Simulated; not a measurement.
**A defect in a wire: GaP wire along [110], 2 atoms a period, H-terminated, H placed on top of one Ga**

Wanted: the relaxed defect and the transmission past it, beside the channels of the perfect wire.

Calculated with an electronic-structure code; DFT PBE, plane waves, PAW; relaxation of a wire's period, in the first sound run; inputs show where later runs differ.

### 1. The starting structure

The cell holds 6 atoms: 4 H, 1 Ga and 1 P. Its edges and angles: a = 9.915 Å, b = 9.380 Å, c = 3.896 Å, α = 90.0°, β = 90.0°, γ = 90.0°. Vacuum lies along a and b. The structure's axis is c.

### 2. The relaxed wire

Band widths follow the bond lengths, so the wire is relaxed first. The atoms and the third cell vector are free; the box across stays fixed as vacuum. A Fermi-Dirac smearing is set since the result may be a metal. The pressure printed is a third of the stress's trace over the whole box, vacuum included; only the stress along the axis is relaxed.

input.yaml reads:

```yaml
crystal:
  lattice:
    - [9.915, 0.0, 0.0]
    - [0.0, 9.38, 0.0]
    - [0.0, 0.0, 3.8961583643]
  atoms:
    - { symbol: H, position: [0.342914776, 0.362473348, 0.0] }
    - { symbol: Ga, position: [0.434918147, 0.500006887, 0.0] }
    - { symbol: P, position: [0.57384906, 0.500006887, 0.5] }
    - { symbol: H, position: [0.657117933, 0.375530329, 0.5] }
    - { symbol: H, position: [0.657117933, 0.624483444, 0.5] }
    - { symbol: H, position: [0.342914776, 0.637540426, 0.0] }
kpoints:
  mp_grid: { grid: [1, 1, 21] }
scf:
  occupations: { method: fermi_dirac, width: 0.05 }
hamiltonian:
  xc: pbe
relax:
  cell: { fix: [a, b, alpha, beta, gamma] }
  max_steps: 60
```

On the command line:

```
dft run input.yaml --threads 4 --pin off --max-ram 16384MiB --backend cpu --events-out ev --progress --plain --runs-dir out
```

Numbers of over 12 decimals in the logs are rounded to 6 here.

Log:

```text
Engine: dft, aarch64-unknown-linux-gnu
Pseudopotentials: kind: paw
Pseudopotential: H, paw, valence charge 1, recommended cutoff 420 eV (normal), H.paw
Pseudopotential: Ga, paw, valence charge 13, recommended cutoff 420 eV (normal), Ga.paw
Pseudopotential: P, paw, valence charge 5, recommended cutoff 420 eV (normal), P.paw
Functional definition: PBE
  parameter kappa = 0.804
  parameter beta = 0.066725
  exchange = pbe_x(kappa = kappa, mu = beta*pi^2/3)
  correlation = pbe_c(beta = beta)
Crystal: 6 atoms, lattice volume = 362.353 Å³
Basis set: ecut = 420 eV, 7107 PW (Γ), exchange–correlation on 144×128×54 points (8 copies of the dense FFT grid, shifted against one another)
Bands: 17, of which v1, the nominal top of the filled ones, is band 11 counted from 1 (10 counted from 0)
Symmetry: 4 space group operations
Space group: Pmm2 (ITA 25), of the structure as read, at distance tolerance 7.1e-5 Å
k-points: 11 of 21
Non-local potential: H, projectors of the file, l = 0: 2, l = 1: 1
Non-local potential: Ga, projectors of the file, l = 0: 2, l = 1: 2, l = 2: 3, l = 3: 1
Non-local potential: P, projectors of the file, l = 0: 2, l = 1: 2, l = 2: 2
PAW form: soft (Blöchl's): semilocal exchange-correlation on the pseudo side does not see the compensation charge
PAW one-centre angular grid: H, 110 points (default); XC on 64 Gauss nodes
PAW one-centre angular grid: Ga, 590 points (default); XC on 64 Gauss nodes
PAW one-centre angular grid: P, 110 points (default); XC on 64 Gauss nodes
Initial density: superposition of atomic densities (neutral atoms: chi_scale 0, normalization atom), corrected by the library's trained network
Initial wavefunctions: pseudopotential atomic-orbital guess
Functional: x = pbe(κ = 0.804, μ = 0.219515), c = pbe(β = 0.066725)
SCF iter   1: F=—  HF=-4602.024666 eV  |F-HF|=—  |Δ(HF+E_count)|=         —  Δρ=2.18e-3  dr2=6.41e-2  ethr=1.77e-3  ⟨swp⟩=7.4  Hψ=1316  notcnv=0
preconditioner: auto → Resta (q_TF=auto, 1.710 Å⁻¹)  ε∞=1.4  [insulator: Δε(μ)=3.997 eV  Ē_g=13.673 eV  σ=0.050 eV  W_gap=1.00  n_scr=22 (ndim 8)  ℏωp=9.1 eV  f_vac=0.697  D(μ)=0.00/eV (n_scr^D=0)  ε∞_Penn≈1.4  vacuum switching on, ρ_ref=1.4e-2 e/Å³]
SCF iter   2: F=—  HF=-4602.010563 eV  |F-HF|=—  |Δ(HF+E_count)|=   1.41e-2  Δρ=9.12e-4  dr2=4.55e-3  ethr=2.92e-4  ⟨swp⟩=3.8  Hψ=462  notcnv=0  defer=12
SCF iter   3: F=—  HF=-4602.011559 eV  |F-HF|=—  |Δ(HF+E_count)|=   9.97e-4  Δρ=3.64e-4  dr2=7.63e-4  ethr=2.07e-5  ⟨swp⟩=2.0  Hψ=350  notcnv=0  defer=12
SCF iter   4: F=—  HF=-4602.012329 eV  |F-HF|=—  |Δ(HF+E_count)|=   7.69e-4  Δρ=1.89e-4  dr2=1.86e-4  ethr=3.47e-6  ⟨swp⟩=2.0  Hψ=334  notcnv=0  defer=12
SCF iter   5: F=—  HF=-4602.012500 eV  |F-HF|=—  |Δ(HF+E_count)|=   1.71e-4  Δρ=4.02e-5  dr2=7.96e-6  ethr=8.44e-7  ⟨swp⟩=2.0  Hψ=331  notcnv=0  defer=12
SCF iter   6: F=—  HF=-4602.012512 eV  |F-HF|=—  |Δ(HF+E_count)|=   1.27e-5  Δρ=9.37e-6  dr2=3.57e-7  ethr=3.62e-8  ⟨swp⟩=2.0  Hψ=241  notcnv=0  defer=12
SCF iter   7: F=-4602.012513 eV  HF=-4602.012513 eV  |F-HF|=2.62e-8  |Δ(HF+E_count)|=   3.27e-7  Δρ=2.35e-6  dr2=1.54e-8  ethr=4.55e-10  ⟨swp⟩=5.0  Hψ=643  notcnv=0
SCF 1 converged in 7 iterations: F = -4602.012513 eV  dr2 = 1.54e-8
  greatest PAW one-centre occupation: 0.994 electrons in one spin orbital (limit 2), on the Ga atom at site 1 (counted from 0), in its partial waves of l = 2
relax step   1: F+E_penalty+E_count = -4602.01251263 eV  Δ(F+E_penalty+E_count) = +0.000e0 eV  max|allowed force component| = 7.900e-1 eV/Å  Δτ_max = 0.0000 Å  P = -0.145 GPa  Ω = 362.353 Å³  fix = [a, b, alpha, beta, gamma]  reactions: a -0.156, b -0.424 GPa  (7 SCF iters, dr2 threshold 1.00e-7 eV, accepted)
Crystal: 6 atoms, lattice volume = 363.922 Å³
Basis set: ecut = 420 eV, 7147 PW (Γ), exchange–correlation on 144×128×54 points (8 copies of the dense FFT grid, shifted against one another)
Initial density: handed on by an earlier stage of this run
Initial wavefunctions: those handed on with the density
iter 1 solved again at ethr=6.55e-4 eV; its pass at ethr=3.10e-3 eV (dr2=1.44e-1 eV) is discarded
SCF iter   1: F=—  HF=-4602.170932 eV  |F-HF|=—  |Δ(HF+E_count)|=         —  Δρ=6.49e-3  dr2=1.47e-1  ethr=6.55e-4  ⟨swp⟩=1.3  Hψ=1323  notcnv=0
preconditioner: auto → Resta (q_TF=auto, 1.709 Å⁻¹)  ε∞=1.4  [insulator: Δε(μ)=4.142 eV  Ē_g=13.621 eV  σ=0.050 eV  W_gap=1.00  n_scr=22 (ndim 8)  ℏωp=9.1 eV  f_vac=0.701  D(μ)=0.00/eV (n_scr^D=0)  ε∞_Penn≈1.4  vacuum switching on, ρ_ref=1.3e-2 e/Å³]
SCF iter   2: F=—  HF=-4602.136848 eV  |F-HF|=—  |Δ(HF+E_count)|=   3.41e-2  Δρ=3.15e-3  dr2=1.77e-2  ethr=6.55e-4  ⟨swp⟩=3.7  Hψ=369  notcnv=0
SCF iter   3: F=—  HF=-4602.136440 eV  |F-HF|=—  |Δ(HF+E_count)|=   4.08e-4  Δρ=1.05e-3  dr2=2.14e-3  ethr=8.04e-5  ⟨swp⟩=3.4  Hψ=451  notcnv=0  defer=14
SCF iter   4: F=—  HF=-4602.136644 eV  |F-HF|=—  |Δ(HF+E_count)|=   2.04e-4  Δρ=2.49e-4  dr2=1.46e-4  ethr=9.74e-6  ⟨swp⟩=2.0  Hψ=293  notcnv=0  defer=14
SCF iter   5: F=—  HF=-4602.136609 eV  |F-HF|=—  |Δ(HF+E_count)|=   3.46e-5  Δρ=7.81e-5  dr2=1.64e-5  ethr=6.64e-7  ⟨swp⟩=2.0  Hψ=293  notcnv=0  defer=14
SCF iter   6: F=—  HF=-4602.136614 eV  |F-HF|=—  |Δ(HF+E_count)|=   4.57e-6  Δρ=1.50e-5  dr2=7.62e-7  ethr=7.47e-8  ⟨swp⟩=2.2  Hψ=293  notcnv=0  defer=14
SCF iter   7: F=-4602.136614 eV  HF=-4602.136614 eV  |F-HF|=7.05e-9  |Δ(HF+E_count)|=   4.36e-7  Δρ=1.83e-6  dr2=8.32e-9  ethr=2.73e-9  ⟨swp⟩=5.0  Hψ=572  notcnv=0
SCF 2 converged in 7 iterations: F = -4602.136614 eV  dr2 = 8.32e-9
relax step   2: F+E_penalty+E_count = -4602.13661420 eV  Δ(F+E_penalty+E_count) = -1.241e-1 eV  max|allowed force component| = 5.792e-1 eV/Å  Δτ_max = 0.1509 Å  P = -0.128 GPa  Ω = 363.922 Å³  energy of the carried Pulay correction = -2.471e-4 eV  fix = [a, b, alpha, beta, gamma]  reactions: a -0.210, b -0.472 GPa  (7 SCF iters, dr2 threshold 6.00e-7 eV, accepted)
Crystal: 6 atoms, lattice volume = 365.601 Å³
Basis set: ecut = 420 eV, 7171 PW (Γ), exchange–correlation on 144×128×54 points (8 copies of the dense FFT grid, shifted against one another)
iter 1 solved again at ethr=2.83e-5 eV; its pass at ethr=3.10e-3 eV (dr2=6.22e-3 eV) is discarded
SCF iter   1: F=—  HF=-4602.157568 eV  |F-HF|=—  |Δ(HF+E_count)|=         —  Δρ=1.55e-3  dr2=7.12e-3  ethr=2.83e-5  ⟨swp⟩=2.7  Hψ=1271  notcnv=0
preconditioner: auto → Resta (q_TF=auto, 1.708 Å⁻¹)  ε∞=1.4  [insulator: Δε(μ)=4.053 eV  Ē_g=13.761 eV  σ=0.050 eV  W_gap=1.00  n_scr=22 (ndim 8)  ℏωp=9.1 eV  f_vac=0.701  D(μ)=0.00/eV (n_scr^D=0)  ε∞_Penn≈1.4  vacuum switching on, ρ_ref=1.4e-2 e/Å³]
SCF iter   2: F=—  HF=-4602.155939 eV  |F-HF|=—  |Δ(HF+E_count)|=   1.63e-3  Δρ=7.30e-4  dr2=9.49e-4  ethr=2.83e-5  ⟨swp⟩=2.0  Hψ=275  notcnv=0
SCF iter   3: F=—  HF=-4602.155891 eV  |F-HF|=—  |Δ(HF+E_count)|=   4.80e-5  Δρ=1.94e-4  dr2=1.08e-4  ethr=4.32e-6  ⟨swp⟩=2.5  Hψ=311  notcnv=0
SCF iter   4: F=—  HF=-4602.155863 eV  |F-HF|=—  |Δ(HF+E_count)|=   2.79e-5  Δρ=5.65e-5  dr2=6.96e-6  ethr=4.90e-7  ⟨swp⟩=2.0  Hψ=308  notcnv=0
SCF iter   5: F=—  HF=-4602.155863 eV  |F-HF|=—  |Δ(HF+E_count)|=   4.85e-8  Δρ=1.76e-5  dr2=7.03e-7  ethr=3.16e-8  ⟨swp⟩=2.0  Hψ=312  notcnv=0
SCF iter   6: F=-4602.155863 eV  HF=-4602.155863 eV  |F-HF|=1.48e-8  |Δ(HF+E_count)|=   2.93e-7  Δρ=3.24e-6  dr2=3.49e-8  ethr=2.73e-9  ⟨swp⟩=5.0  Hψ=619  notcnv=0
SCF 3 converged in 6 iterations: F = -4602.155863 eV  dr2 = 3.49e-8
relax step   3: F+E_penalty+E_count = -4602.15586317 eV  Δ(F+E_penalty+E_count) = -1.925e-2 eV  max|allowed force component| = 8.604e-2 eV/Å  Δτ_max = 0.0390 Å  P = +0.054 GPa  Ω = 365.601 Å³  energy of the carried Pulay correction = -5.105e-4 eV  fix = [a, b, alpha, beta, gamma]  reactions: a +0.003, b -0.002 GPa  (6 SCF iters, dr2 threshold 6.00e-7 eV, accepted)
[...]
relax step   4: F+E_penalty+E_count = -4602.15694887 eV  Δ(F+E_penalty+E_count) = -1.086e-3 eV  max|allowed force component| = 1.668e-2 eV/Å  Δτ_max = 0.0035 Å  P = +0.033 GPa  Ω = 366.996 Å³  energy of the carried Pulay correction = -7.284e-4 eV  fix = [a, b, alpha, beta, gamma]  reactions: a -0.008, b +0.026 GPa  (4 SCF iters, dr2 threshold 4.63e-7 eV, accepted)
[...]
relax step   5: F+E_penalty+E_count = -4602.15713865 eV  Δ(F+E_penalty+E_count) = -1.898e-4 eV  max|allowed force component| = 7.609e-3 eV/Å  Δτ_max = 0.0065 Å  P = +0.008 GPa  Ω = 368.865 Å³  energy of the carried Pulay correction = -1.019e-3 eV  fix = [a, b, alpha, beta, gamma]  reactions: a -0.004, b +0.020 GPa  (6 SCF iters, dr2 threshold 1.74e-8 eV, accepted)
Initial wavefunctions: pseudopotential atomic-orbital guess (no wavefunctions were taken with the density)
iter 1 solved again at ethr=1.99e-6 eV; its pass at ethr=3.10e-3 eV (dr2=4.37e-4 eV) is discarded
SCF iter   1: F=—  HF=-4602.153386 eV  |F-HF|=—  |Δ(HF+E_count)|=         —  Δρ=1.34e-4  dr2=1.70e-6  ethr=1.99e-6  ⟨swp⟩=3.5  Hψ=1836  notcnv=0
eigensolver tolerance schedule: the retry pair's looser diagonalisation over-reported the residual by 256.32 of it (diagonalisation noise at 0.20 of the residual, at the tolerance the schedule requests for it); recorded, not acted on — ethr = c·dr2/N_el stays at c = 1.0e-1
preconditioner: auto → Resta (q_TF=auto, 1.705 Å⁻¹)  ε∞=1.4  [insulator: Δε(μ)=4.007 eV  Ē_g=13.711 eV  σ=0.050 eV  W_gap=1.00  n_scr=22 (ndim 8)  ℏωp=9.1 eV  f_vac=0.702  D(μ)=0.00/eV (n_scr^D=0)  ε∞_Penn≈1.4  vacuum switching on, ρ_ref=1.4e-2 e/Å³]
SCF iter   2: F=—  HF=-4602.156682 eV  |F-HF|=—  |Δ(HF+E_count)|=   3.30e-3  Δρ=6.74e-5  dr2=4.77e-7  ethr=7.72e-9  ⟨swp⟩=2.9  Hψ=381  notcnv=0
SCF iter   3: F=—  HF=-4602.158309 eV  |F-HF|=—  |Δ(HF+E_count)|=   1.63e-3  Δρ=7.43e-6  dr2=1.72e-7  ethr=2.17e-9  ⟨swp⟩=2.8  Hψ=378  notcnv=0
SCF iter   4: F=—  HF=-4602.158332 eV  |F-HF|=—  |Δ(HF+E_count)|=   2.24e-5  Δρ=2.06e-6  dr2=2.42e-8  ethr=7.83e-10  ⟨swp⟩=2.0  Hψ=308  notcnv=0
SCF iter   5: F=—  HF=-4602.158333 eV  |F-HF|=—  |Δ(HF+E_count)|=   1.72e-6  Δρ=9.80e-7  dr2=1.35e-9  ethr=1.10e-10  ⟨swp⟩=2.0  Hψ=242  notcnv=0
SCF iter   6: F=—  HF=-4602.158334 eV  |F-HF|=—  |Δ(HF+E_count)|=   9.35e-7  Δρ=1.87e-7  dr2=1.76e-10  ethr=6.13e-12  ⟨swp⟩=2.7  Hψ=316  notcnv=0
SCF iter   7: F=-4602.158334 eV  HF=-4602.158334 eV  |F-HF|=2.01e-10  |Δ(HF+E_count)|=   4.49e-9  Δρ=5.26e-8  dr2=1.12e-11  ethr=1.00e-12  ⟨swp⟩=5.5  Hψ=632  notcnv=0
SCF 6 converged in 7 iterations: F = -4602.158334 eV  dr2 = 1.12e-11
relax step   6: F+E_penalty+E_count = -4602.15833420 eV  Δ(F+E_penalty+E_count) = -1.196e-3 eV  max|allowed force component| = 7.430e-3 eV/Å  Δτ_max = 0.0000 Å  P = +0.011 GPa  Ω = 368.865 Å³  fix = [a, b, alpha, beta, gamma]  reactions: a -0.002, b +0.020 GPa  stress off target by 1.58e-2 GPa on what of the cell is left free  SCF on the basis re-selected at this cell (its energy is not comparable with the rows above)  (7 SCF iters)
basis re-selected at this cell: Δ(F+E_penalty+E_count) = -1.196e-3 eV, ΔP = +0.003 GPa vs the last step (what re-selecting the basis moved, of the pressure what is left beyond the Pulay correction that the steps carried, after the strain that the cell walked since its last selection, with what the two solves' SCF thresholds leave and, on support functions, any second-order correction that the steps lacked; it is no m [...]
SCF converged after 7 iterations
Free energy (F): -4602.158334 eV
Harris-Foulkes:  -4602.158334 eV  (|F-HF|=2.01e-10)
Internal energy: -4602.158334 eV  (E = F + TS)
E sigma→0 (E₀):  -4602.158334 eV
Fermi energy:    -2.671062 eV
--- Per-component energies (eV) ---
  E_band       = -274.279747
  E_kinetic    = 237.909444
  E_local      = -4905.157821  (includes V_loc(G=0)·N_el)
  E_nonlocal   = 463.910103
  E_hartree    = 2255.723038
  E_xc         = -165.049412
  E_vxc        = -162.929355  (∫ρ·V_xc dr)
  E_paw        = -2559.241151  (= ΣΔE_a)
  E_vpaw       = -419.453241  (= ΣTr[D̂ρ^β])
  E_aug_tail   = -0.004915  (compensation charges beyond the density's cutoff)
  E_ewald      = 69.752379
  E_smearing   = -0.000000  (= −TS)
  E_closure    = -0.000000  (closes the sum)
  Σ components = -4602.158334   (vs F -4602.158334, Δ=0.00e0)
--- Forces (eV/Å), atoms counted from 1 ---
  atom   1  H     -0.00535594    -0.00248725     0.00000000
  atom   2  Ga     0.00266886    -0.00000000    -0.00000000
  atom   3  P     -0.00681806    -0.00000000     0.00000000
  atom   4  H      0.00742965    -0.00490763    -0.00000000
  atom   5  H      0.00742965     0.00490763    -0.00000000
  atom   6  H     -0.00535594     0.00248725     0.00000000
  max |Σ_I F_I| component: 1.78e-6 eV/Å
--- Stress (GPa, compression-positive) ---
       -0.001944       0.000000      -0.000000
        0.000000       0.020209       0.000000
       -0.000000       0.000000       0.015763
  P = ⅓ Tr σ = 0.0113 GPa (0.113 kbar)
--- Relaxed structure (5 steps of the walk, 5 accepted, 1 SCFs on fresh bases) ---
  F+E_penalty+E_count = -4602.15833420 eV   max|allowed force component| = 7.430e-3 eV/Å   (the final SCF, on the basis selected at the relaxed cell)
  cell:  # Å, volume = 368.8645 Å³
    - [9.915, 0, 0]
    - [0, 9.38, 0]
    - [0, 0, 3.966170]
  atoms:
    - { symbol: H, position: [0.352264, 0.353035, -1.3207143919189912e-18] }
    - { symbol: Ga, position: [0.425829, 0.500000, 1.2839676329333473e-18] }
    - { symbol: P, position: [0.564082, 0.500000, 0.500000] }
    - { symbol: H, position: [0.657197, 0.385147, 0.500000] }
    - { symbol: H, position: [0.657197, 0.614853, 0.500000] }
    - { symbol: H, position: [0.352264, 0.646965, -1.3207143919189848e-18] }
```

Run time: 11 s. Hardware: 4 threads of Arm Neoverse V1, shared host; peak memory 0.56 GiB; 41 s of CPU time.

Relaxation path:

```csv
step,energy less that of the first step (eV),largest force component (eV/Å),pressure (GPa),volume (Å³)
1,0.0000,0.7900,-0.15,362.35
2,-0.1241,0.5792,-0.13,363.92
3,-0.1434,0.0860,0.05,365.60
4,-0.1444,0.0167,0.03,367.00
5,-0.1446,0.0076,0.01,368.86
6*,-0.1458,0.0074,0.01,368.86
```

Relaxation steps marked * repeat the geometry before them on a plane-wave basis chosen anew for their cell, so energy and pressure can jump there.

Forces are held to the 4 operations that the run works with; a distortion that breaks them can't arise in this run.

```csv
cell as run,before,after,change
c (Å),3.896,3.966,+1.8 %
```

The atoms that moved most (Å, along periodic axes as changes of fractional coordinates times the final cell, across vacuum about the mean position):

```csv
atom,dx,dy,dz,length
H1,0.093,-0.088,0.000,0.128
H6,0.093,0.088,0.000,0.128
P3,-0.097,0.000,0.000,0.097
H4,0.001,0.090,0.000,0.090
H5,0.001,-0.090,0.000,0.090
Ga2,-0.090,0.000,0.000,0.090
```

Final coordinates:

```xyz
6
Lattice="9.9150 0.0000 0.0000 0.0000 9.3800 0.0000 0.0000 0.0000 3.9662" Properties=species:S:1:pos:R:3
H     3.4927    3.3115    0.0000
Ga    4.2221    4.6900    0.0000
P     5.5929    4.6900    1.9831
H     6.5161    3.6127    1.9831
H     6.5161    5.7673    1.9831
H     3.4927    6.0685    0.0000
```

This step gave:

* cell length along the wire: 3.966 Å

The cell's length comes to 3.966 Å with spin left out.

(Part 1 of 4 ends here.)

[Logs are printed without paths, hosts, clocks, repeated set-up lines and the standing remarks that a program may print on its own settings, such as how far it seeks lower states.]

[Hosts, paths, dates, database ids (printed as entryN), source tags and the programs' standing remarks are cut or masked in the printed files.]
